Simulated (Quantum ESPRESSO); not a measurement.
# LiTi2O4 (Fd-3m): the O K absorption edge, part 2 of 3

Aim: the near-edge shape at the O K edge of LiTi2O4 (Fd-3m), and what the core hole does to it.

Quantum ESPRESSO 7.5; X-ray absorption near-edge structure, plane-wave PAW PBEsol, one-electron final states by a Lanczos continued fraction.

So far. Step 2 (Ground state of the crystal): The mesh shows no gap, so the system is treated as a metal and the core electron is put at the Fermi level (neutral cell). Step 3 (Spectrum without a core hole, O atom 5): Main maxima below 24 eV (height): 0.9 eV (1.66), 3.8 eV (2.36), 6.7 eV (1.56), 10.7 eV (1.49), 12.6 eV (1.25) and 15.4 eV (1.10).

## 6. The atom with a core hole

Level of this step: all-electron atom with a core hole and its PAW potential, PBEsol, scalar-relativistic (Quantum ESPRESSO).

The frozen core must hold the hole, so the absorber gets a data set of its own.

File O.pbesol-n-kjpaw-1sch.ld1.in:

```
&input
   title='O', zed=8., rel=1, iswitch=3, dft='PBESOL',
   config='1s1 2s2 2p5'
/
&inputp
   file_pseudopw='O.pbesol-n-kjpaw-1sch.UPF', author='',
   lpaw=.true.,
   pseudotype=3,
   lloc=-1,
   rcloc=1.1,
   which_augfun='PSQ',
   rmatch_augfun_nc=.true.,
   nlcc=.true.,
   new_core_ps=.true.,
   rcore=0.7,
   tm=.true.,
   zval=7,
   lgipaw_reconstruction=.true., use_paw_as_gipaw=.true.
/
4
2S  1  0  2.00  0.00  1.00  1.30  0.0
2S  1  0  0.00  1.00  1.00  1.30  0.0
2P  2  1  5.00  0.00  0.90  1.35  0.0
2P  2  1  0.00  0.05  0.90  1.35  0.0
```

Started as:

```sh
$ ld1.x < O.pbesol-n-kjpaw-1sch.ld1.in > O.pbesol-n-kjpaw-1sch.ld1.out
```

The program printed:

```text
     [... banner and references ...]
PAW data will be used for GIPAW calculation
     --------------------------- All-electron run ----------------------------

     O
     scalar relativistic calculation

     atomic number is  8.00
     dft =PBESOL   lsd =0 sic =0 latt =0  beta=0.20 tr2=1.0E-14
     Exchange-correlation= PBESOL
                           (   1   4  10   8   0   0   0)
     mesh =1095 r(mesh) =  99.04343 a.u. xmin = -7.00 dx = 0.01250
     1 Ry =  13.60569312 eV, c = 137.03599908

     n l     nl                  e(Ry)          e(Ha)          e(eV)
     1 0     1S 1( 1.00)       -42.0918       -21.0459      -572.6886
     2 0     2S 1( 2.00)        -1.9341        -0.9671       -26.3152
     2 1     2P 1( 5.00)        -0.8492        -0.4246       -11.5534

     final scf error:  8.2E-15 reached in  21 iterations

     Etot =    -110.333738 Ry,     -55.166869 Ha,   -1501.166978 eV

     Ekin =     109.962805 Ry,      54.981402 Ha,    1496.120179 eV
     Encl =    -271.267939 Ry,    -135.633970 Ha,   -3690.788338 eV
     Eh   =      64.057535 Ry,      32.028767 Ha,     871.547163 eV
     Exc  =     -13.086138 Ry,      -6.543069 Ha,    -178.045982 eV

     normalization and overlap integrals

     s(1S/1S) =  1.000000  <r> =   0.1927  <r2> =    0.0500  r(max) =   0.1266
     s(1S/2S) = -0.000242
     s(2S/2S) =  1.000000  <r> =   1.0681  <r2> =    1.3914  r(max) =   0.8151
     s(2P/2P) =  1.000000  <r> =   1.0976  <r2> =    1.6046  r(max) =   0.7104

     ------------------------ End of All-electron run ------------------------

     --------------------- Generating PAW atomic setup --------------------

      Generating local potential from pseudized AE potential:
      Matching radius rcloc =   1.1000

[...]
(   1   4  10   8   0   0   0)
     mesh =1095 r(mesh) =  99.04343 a.u. xmin = -7.00 dx = 0.01250
     1 Ry =  13.60569312 eV, c = 137.03599908

     n l     nl                  e(Ry)          e(Ha)          e(eV)
[...]
final scf error:  8.2E-15 reached in  21 iterations

     Etot =    -110.333738 Ry,     -55.166869 Ha,   -1501.166978 eV

     Ekin =     109.962805 Ry,      54.981402 Ha,    1496.120179 eV
     Encl =    -271.267939 Ry,    -135.633970 Ha,   -3690.788338 eV
     Eh   =      64.057535 Ry,      32.028767 Ha,     871.547163 eV
     Exc  =     -13.086138 Ry,      -6.543069 Ha,    -178.045982 eV

     normalization and overlap integrals

     s(1S/1S) =  1.000000  <r> =   0.1927  <r2> =    0.0500  r(max) =   0.1266
     s(1S/2S) = -0.000242
     s(2S/2S) =  1.000000  <r> =   1.0681  <r2> =    1.3914  r(max) =   0.8151
     s(2P/2P) =  1.000000  <r> =   1.0976  <r2> =    1.6046  r(max) =   0.7104

     ------------------------ End of All-electron run ------------------------

     ---------------------- Testing the pseudopotential ----------------------

     O
     scalar relativistic calculation

     atomic number is  8.00   valence charge is  7.00
     dft = SLA  PW   PSX  PSC   lsd =0 sic =0 latt =0  beta=0.20 tr2=1.0E-14
     mesh =1095 r(mesh) =  99.04343 xmin = -7.00 dx = 0.01250

     n l     nl             e AE (Ry)        e PS (Ry)    De AE-PS (Ry)
     1 0     2S   1( 2.00)       -1.93413       -1.93414        0.00000
     2 1     2P   1( 5.00)       -0.84916       -0.84916        0.00001

     eps = 5.7E-15  iter =  4

     Etot =    -110.333738 Ry,     -55.166869 Ha,   -1501.166978 eV
     Etotps =   -51.199817 Ry,     -25.599909 Ha,    -696.609003 eV

     Ekin =      48.281940 Ry,      24.140970 Ha,     656.909256 eV
     Encl =    -128.188769 Ry,     -64.094385 Ha,   -1744.097059 eV
     Ehrt =      41.793146 Ry,      20.896573 Ha,     568.624721 eV
     Ecxc =     -13.086134 Ry,      -6.543067 Ha,    -178.045921 eV
     (Ecc =      -0.074215 Ry,      -0.037107 Ha,      -1.009745 eV)

     ---------------------- End of pseudopotential test ----------------------
```

It took 0.82 s on 1 MPI rank of Intel Xeon 6975P-C (Granite Rapids), shared host; peak memory 0.12 GiB.

Removing the core electron and adding it to the valence shell costs the free atom 532.9 eV.

## 7. Cell with XCH, O atom 5

The holes are 5.9 Å apart. The excited electron is kept in the cell, where it fills the lowest empty states and screens the hole.

File scf.in:

```
&control
   calculation='scf', prefix='x', pseudo_dir='../pp', outdir='tmp', tprnfor=.true.
/
&system
   ibrav=0, nat=14, ntyp=4, nbnd=64
   ecutwfc=52, ecutrho=560
   occupations='smearing', smearing='mv', degauss=0.015
/
&electrons
   conv_thr=1.4e-07, electron_maxstep=120
   mixing_beta=0.5
/
ATOMIC_SPECIES
Ti 1.0 Ti.pbesol-spn-kjpaw.UPF
O0 1.0 O.pbesol-n-kjpaw-1sch.UPF
O 1.0 O.pbesol-n-kjpaw.UPF
Li 1.0 Li.pbesol-sl-kjpaw.UPF
CELL_PARAMETERS angstrom
  0.00000000 4.19550000 4.19550000
  4.19550000 0.00000000 4.19550000
  4.19550000 4.19550000 0.00000000
ATOMIC_POSITIONS crystal
Ti   0.12500000 0.62500000 0.12500000
Ti   0.12500000 0.12500000 0.62500000
Ti   0.62500000 0.12500000 0.12500000
Ti   0.12500000 0.12500000 0.12500000
O0   0.36000000 0.36000000 0.92000000
O    0.89000000 0.33000000 0.89000000
O    0.36000000 0.36000000 0.36000000
O    0.33000000 0.89000000 0.89000000
O    0.36000000 0.92000000 0.36000000
O    0.89000000 0.89000000 0.33000000
O    0.92000000 0.36000000 0.36000000
O    0.89000000 0.89000000 0.89000000
Li   0.75000000 0.75000000 0.75000000
Li   0.50000000 0.50000000 0.50000000
K_POINTS automatic
5 5 5 0 0 0
```

Started as:

```sh
$ OMP_NUM_THREADS=1 mpirun --oversubscribe --bind-to none -np 4 pw.x -nk 4 -in scf.in > scf.out
```

The program printed:

```text
     [... banner and references ...]
[banner, memory and clock lines left out]
using ibrav=0 with symmetry is DISCOURAGED, use correct ibrav instead

     G-vector sticks info

     bravais-lattice index     =            0
     lattice parameter (alat)  =      11.2124  a.u.
     unit-cell volume          =     996.7306 (a.u.)^3
     number of atoms/cell      =           14
     number of atomic types    =            4
     number of electrons       =       103.00
     number of Kohn-Sham states=           64
     kinetic-energy cutoff     =      52.0000  Ry
     charge density cutoff     =     560.0000  Ry
     scf convergence threshold =      1.4E-07
     mixing beta               =       0.5000
     number of iterations used =            8  plain     mixing
     Exchange-correlation= SLA  PW   PSX  PSC
                           (   1   4  10   8   0   0   0)

     celldm(1)=  11.212374  celldm(2)=   0.000000  celldm(3)=   0.000000
     celldm(4)=   0.000000  celldm(5)=   0.000000  celldm(6)=   0.000000

     crystal axes: (cart. coord. in units of alat)
               a(1) = (   0.000000   0.707107   0.707107 )
               a(2) = (   0.707107   0.000000   0.707107 )
               a(3) = (   0.707107   0.707107   0.000000 )

     reciprocal axes: (cart. coord. in units 2 pi/alat)
               b(1) = ( -0.707107  0.707107  0.707107 )
               b(2) = (  0.707107 -0.707107  0.707107 )
               b(3) = (  0.707107  0.707107 -0.707107 )

     PseudoPot. #1 for Ti:     Pseudo is Projector augmented-wave + core cor, Zval = 12.0

     ../pp/O.pbesol-n-kjpaw-1sch.UPF
     Pseudo is Projector augmented-wave + core cor, Zval =  7.0
[...]
iteration # 20     ecut=    52.00 Ry     beta= 0.50
     Davidson diagonalization with overlap
     ethr =  1.43E-10,  avg # of iterations =  2.5

     End of self-consistent calculation

          k = 0.0000 0.0000 0.0000 (  6303 PWs)   bands (ev):

   -47.5321 -47.4513 -47.4423 -47.4423 -35.4013 -34.7209 -24.8257 -24.2751
   -24.2413 -24.2413 -23.8542 -23.8542 -23.8005 -23.7770 -23.7770 -23.6510
   -23.6510 -23.5970 -13.9186  -9.9439  -9.1713  -9.1713  -8.7284  -8.4471
[...]
6.8424   6.8424   9.8342   9.8342  11.0976  11.2338  11.2338  11.3930
    12.0112  12.0112  12.1410  12.1771  12.2181  12.2181  13.6177  14.1974

     [... bands of 18 further k-points ...]

     the Fermi energy is    10.8377 ev

!    total energy              =   -1098.30413517 Ry
     total all-electron energy =     -8015.301816 Ry
     estimated scf accuracy    <       0.00000008 Ry
     smearing contrib. (-TS)   =      -0.00027625 Ry
     internal energy E=F+TS    =   -1098.30385892 Ry

     The total energy is F=E-TS. E is the sum of the following terms:
     one-electron contribution =    -387.83931946 Ry
     hartree contribution      =     243.10910506 Ry
     xc contribution           =    -142.10740498 Ry
     ewald contribution        =    -489.00748407 Ry
     one-center paw contrib.   =    -322.45875546 Ry

     convergence has been achieved in  20 iterations

     Forces acting on atoms (cartesian axes, Ry/au):

     atom    1 type  1   force =     0.11711869   -0.01289854    0.01289854
     atom    2 type  1   force =     0.00201019    0.00201019   -0.00201019
     atom    3 type  1   force =    -0.01289854    0.11711869    0.01289854
[...]
atom   13 type  4   force =    -0.00035759   -0.00035759    0.00035759
     atom   14 type  4   force =    -0.01415025   -0.01415025    0.01415025

     Total force =     0.256815     Total SCF correction =     0.000258

     XML data file, charge density, pseudopotentials, collected wavefunctions
```

It took 82 s on 4 MPI ranks; peak memory 0.39 GiB; 5.4 min of CPU time.

Energy with the hole: -109053.737 eV, cores included.

## 8. Spectrum with XCH, O atom 5

The Lanczos recursion gives the spectrum without computing empty bands; each polarisation needs a run of its own on the full k mesh. xe0 is set between filled and empty states, and states below it are cut, here at the Fermi level, which holds the excited electron. The file of filecore holds the core orbital, taken from the hole-free data set.

File xspectra.in:

```
&input_xspectra
   calculation='xanes_dipole', edge='K'
   prefix='x', outdir='tmp', xiabs=2, xe0=10.8377
   xonly_plot=.false., x_save_file='xanes.sav'
   xniter=3000, xcheck_conv=20, xerror=0.005
   xcoordcrys=.false., xepsilon(1)=1, xepsilon(2)=0, xepsilon(3)=0
/
&plot
   xnepoint=413, xemin=-10, xemax=45, terminator=.true., cut_occ_states=.true.
   xgamma=0.4
/
&pseudos
   filecore='../O.wfc'
/
&cut_occ
   cut_desmooth=0.1, cut_stepl=0.05, cut_stepu=0.05, cut_ierror=1e-5
/
6 6 6 0 0 0
```

Started as:

```sh
$ OMP_NUM_THREADS=1 mpirun --oversubscribe --bind-to none -np 4 xspectra.x -nk 4 -in xspectra.in > xspectra.out
```

The program printed:

```text
     [... banner and references ...]
Reading input_file

     calculation: xanes_dipole

     xepsilon  [cartesian coordinates]:   1.000000   0.000000   0.000000

     xonly_plot: FALSE
        => complete calculation: Lanczos + spectrum plot

     filecore (core-wavefunction file): ../O.wfc

     main plot parameters:
        cut_occ_states: TRUE
        gamma_mode:  constant
        -> using xgamma [eV]:  0.40
        xemin [eV]: -10.00
        xemax [eV]:  45.00
        xnepoint:  413
        xe0 [eV]:  10.837700 (energy zero read in input file)

     WARNING: variable ef_r is obsolete

                      Reading SCF save directory: x.save

     tmp/x.save/

     Exchange-correlation= PBESOL
                           (   1   4  10   8   0   0   0)

     G-vector sticks info

                           Getting the Fermi energy

     From SCF save directory:
        ehomo [eV]:   11.1947 (highest occupied level)
        elumo [eV]:   11.2338 (lowest occupied level)
        ef    [eV]:   11.1947

     -> ef (in eV) will be written in x_save_file

                           Energy zero of the spectrum

     -> ef will NOT be used as energy zero of the spectrum
       (because xe0 read in input file)

     G-vector sticks info

     bravais-lattice index     =            0
     lattice parameter (alat)  =      11.2124  a.u.
     unit-cell volume          =     996.7306 (a.u.)^3
     number of atoms/cell      =           14
     number of atomic types    =            4
     number of electrons       =       103.00
     number of Kohn-Sham states=           64
     kinetic-energy cutoff     =      52.0000  Ry
     charge density cutoff     =     560.0000  Ry
     Exchange-correlation= PBESOL
                           (   1   4  10   8   0   0   0)

     celldm(1)=  11.212374  celldm(2)=   0.000000  celldm(3)=   0.000000
     celldm(4)=   0.000000  celldm(5)=   0.000000  celldm(6)=   0.000000

     crystal axes: (cart. coord. in units of alat)
               a(1) = (   0.000000   0.707107   0.707107 )
               a(2) = (   0.707107   0.000000   0.707107 )
               a(3) = (   0.707107   0.707107   0.000000 )

     reciprocal axes: (cart. coord. in units 2 pi/alat)
               b(1) = ( -0.707107  0.707107  0.707107 )
               b(2) = (  0.707107 -0.707107  0.707107 )
               b(3) = (  0.707107  0.707107 -0.707107 )

     PseudoPot. #1 for Ti:     Pseudo is Projector augmented-wave + core cor, Zval = 12.0

     ../pp/O.pbesol-n-kjpaw-1sch.UPF
     Pseudo is Projector augmented-wave + core cor, Zval =  7.0
     Shape of augmentation charge: PSQ
     Using radial grid of 1095 points,  4 beta functions with:
                l(1) =   0
                l(2) =   0
                l(3) =   1
                l(4) =   1
     Q(r) pseudized with 0 coefficients

     ../pp/O.pbesol-n-kjpaw.UPF
     Pseudo is Projector augmented-wave + core cor, Zval =  6.0
     Shape of augmentation charge: PSQ
     Using radial grid of 1095 points,  4 beta functions with:
                l(1) =   0
                l(2) =   0
                l(3) =   1
                l(4) =   1
     Q(r) pseudized with 0 coefficients

     PseudoPot. #4 for Li:     Pseudo is Projector augmented-wave, Zval =  3.0

     atomic species   valence    mass     pseudopotential
     Ti               12.00     1.00000     Ti( 1.00)
     O0                7.00     1.00000     O ( 1.00)
     O                 6.00     1.00000     O ( 1.00)
     Li                3.00     1.00000     Li( 1.00)

      6 Sym. Ops. (no inversion) found

   Cartesian axes

     site n.     atom                  positions (alat units)
         1        Ti     tau(   1) = (   0.5303301   0.1767767   0.5303301  )
         2        Ti     tau(   2) = (   0.5303301   0.5303301   0.1767767  )
         3        Ti     tau(   3) = (   0.1767767   0.5303301   0.5303301  )
         4        Ti     tau(   4) = (   0.1767767   0.1767767   0.1767767  )
         5        O0     tau(   5) = (   0.9050967   0.9050967   0.5091169  )
[...]
12        O      tau(  12) = (   1.2586501   1.2586501   1.2586501  )
        13        Li     tau(  13) = (   1.0606602   1.0606602   1.0606602  )
        14        Li     tau(  14) = (   0.7071068   0.7071068   0.7071068  )

     number of k points=   216  Marzari-Vanderbilt smearing, width (Ry)=  0.0150

     Number of k-points >= 100: set verbosity='high' to print them.

     Dense  grid:   223227 G-vectors     FFT dimensions: (  90,  90,  90)

     Smooth grid:    50629 G-vectors     FFT dimensions: (  54,  54,  54)

     The potential is recalculated from file :
     tmp/x.save/charge-density

     Starting wfcs are   82 atomic wfcs
     Checking if some PAW data can be deallocated...

               Reading core wavefunction file for the absorbing atom

     ../O.wfc successfully read

                              Attributing the PAW radii
                     for the absorbing atom [units: Bohr radius]

        PAW proj 1: r_paw(l= 0)= 1.95  (1.5*r_cut)
        PAW proj 2: r_paw(l= 0)= 1.95  (1.5*r_cut)
        PAW proj 3: r_paw(l= 1)= 2.03  (1.5*r_cut)
        PAW proj 4: r_paw(l= 1)= 2.03  (1.5*r_cut)

        NB: The calculation will not necessary use all these r_paw values.
            - For a edge in the electric-dipole approximation,
              only the r_paw(l=1) values are used.
            - For a K edge in the electric-quadrupole approximation,
              only the r_paw(l=2) values are used.

            - For a L2 or L3 edge in the electric-quadrupole approximation,

              all projectors (s, p and d) are used.

     init_gipaw_1: projectors nearly linearly dependent:
     ntyp =  1, l/n1/n2 =  2 2 1  0.99150208

                          Starting XANES calculation
                     in the electric dipole approximation

     Method of calculation based on the Lanczos recursion algorithm
        - STEP 1: Construction of a kpoint-dependent Lanczos basis,
          in which the Hamiltonian is tridiagonal (each 'iter'
          corresponds to the calculation of one more Lanczos vector)
        - STEP 2: Calculation of the cross-section as a continued fraction
          averaged over the k-points.

     ... Begin STEP 1 ...

        Radial transition matrix element(s) used in the calculation of the
        initial vector of the Lanczos basis (|tilde{phi}_abs> normalized)
        | For PAW proj. (l=1) #1: radial matrix element =   0.159558625
        | For PAW proj. (l=1) #2: radial matrix element =   0.204266769

NB: the    54 k-point are not all listed below because npool=  4
        |-------------------------------------------------------------
        ! k-point #     1:  ( 0.0000,  0.0000,  0.0000),  0.0093,   1
        |-------------------------------------------------------------
 okvan= T
        |   Norm of the initial Lanczos vector: 0.11052454E+00
        |   Estimated error at iter     20:   1.00543620
        |   Estimated error at iter     40:   0.32999516
        |   Estimated error at iter     60:   0.27842052
        |   Estimated error at iter     80:   0.10978417
        |   Estimated error at iter    100:   0.13062973
[...]
!   => CONVERGED at iter    340 with error=  0.00431271
        |-------------------------------------------------------------
        ! k-point #     2:  ( 0.1179,  0.1179, -0.1179),  0.0093,   1
        |-------------------------------------------------------------
 okvan= T
        |   Norm of the initial Lanczos vector: 0.11051699E+00
[...]
!   => CONVERGED at iter    380 with error=  0.00450150
        |-------------------------------------------------------------
     [... 51 further k-points ...]
        ! k-point #    54:  ( 0.7071,  0.4714, -0.2357),  0.0093,   1
        |-------------------------------------------------------------
 okvan= T
        |   Norm of the initial Lanczos vector: 0.11052198E+00
[...]
|   Estimated error at iter    420:   0.01043064
        |   Estimated error at iter    440:   0.01321123
        |   Estimated error at iter    460:   0.00955787
        !   => CONVERGED at iter    480 with error=  0.00318672

     Results of STEP 1 successfully written in x_save_file
     x_save_file name:
     ->  xanes.sav
     x_save_file version:  2

     ... End STEP 1 ...

     ... Begin STEP 2 ...

     The spectrum is calculated using the following parameters:
        xe0 [eV]:   10.8377
        the occupied states are elimintate from the spectrum
        xemin [eV]: -10.00
        xemax [eV]:  45.00
        xnepoint:  413
        constant broadening parameter [eV]:    0.400
        Core level energy [eV]:  -543.1
         (from electron binding energy of neutral atoms in X-ray data booklet)

     Cross-section successfully written in xanes.dat

     ... End STEP 2 ...

                                END JOB XSpectra
```

It took 1.9 min on 4 MPI ranks; peak memory 0.31 GiB.

The O K spectrum, O atom 5, excited-electron core hole (neutral cell) (energy from the energy zero of the input (xe0, at the border of filled and empty states); intensity scaled to a mean of 1 over the first 20 eV; the points at xe0, where the cut of filled states can leave a spike, are interpolated):

| E (eV) | intensity |
| --- | --- |
| -2.00 | 0.08 |
| -1.25 | 0.13 |
| -0.50 | 0.33 |
| 0.25 | 1.23 |
| 1.00 | 1.21 |
| 1.75 | 0.57 |
| 2.50 | 0.88 |
| 3.25 | 2.16 |
| 4.00 | 0.93 |
| 4.75 | 0.73 |
| 5.50 | 1.17 |
| 6.25 | 1.36 |
| 7.00 | 0.51 |
| 7.75 | 0.57 |
| 8.50 | 1.03 |
| 9.25 | 1.06 |
| 10.00 | 1.72 |
| 10.75 | 1.43 |
| 11.50 | 1.17 |
| 12.25 | 1.07 |
| 13.00 | 0.85 |
| 13.75 | 0.80 |
| 14.50 | 1.08 |
| 15.25 | 1.02 |
| 16.00 | 0.93 |
| 16.75 | 0.72 |
| 17.50 | 0.69 |
| 18.25 | 0.87 |
| 19.00 | 0.74 |
| 19.75 | 0.48 |
| 20.50 | 0.35 |
| 21.25 | 0.33 |
| 22.00 | 0.39 |
| 22.75 | 0.59 |
| 23.50 | 0.68 |
| 24.25 | 0.71 |
| 25.00 | 0.72 |
| 25.75 | 0.74 |
| 26.50 | 0.80 |
| 27.25 | 0.66 |
| 28.00 | 0.67 |
| 28.75 | 0.68 |
| 29.50 | 0.74 |
| 30.25 | 0.74 |
| 31.00 | 0.79 |
| 31.75 | 0.84 |

Main maxima below 24 eV (height): 0.5 eV (1.39), 3.3 eV (2.17), 6.0 eV (1.54), 8.7 eV (1.07), 10.0 eV (1.73) and 14.8 eV (1.12). 

The total-energy difference is 537.01 eV. One term is added: -8.91 eV, since the hole is spin-paired here and a spin-polarised one costs that much less in the free atom (computed apart). The photon energy is then 528.10 eV. The functional leaves an error in such absolute values: in the free atom PBEsol prices this hole 2.1 eV below PBE (computed apart), and PBE is itself good to a few eV.

(Continued in part 3 of 3.)

[Banner, clock and machine lines of the logs are left out without a mark of their own.]

[Logs are printed without paths, hosts, clocks, repeated set-up lines and the standing remarks that a program may print on its own settings, such as how far it seeks lower states.]

[Hosts, paths, dates, database ids (printed as entryN), source tags and the programs' standing remarks are cut or masked in the printed files.]

[Lists of maxima count a maximum above −3 eV only where it reaches 4 % of the highest in the window and stands out from its surroundings by 2 % of it (1.5 % where it reaches 55 %); shoulders and weaker maxima are passed over, and of the rest the first, up to two pre-edge ones and the few strongest are named.]
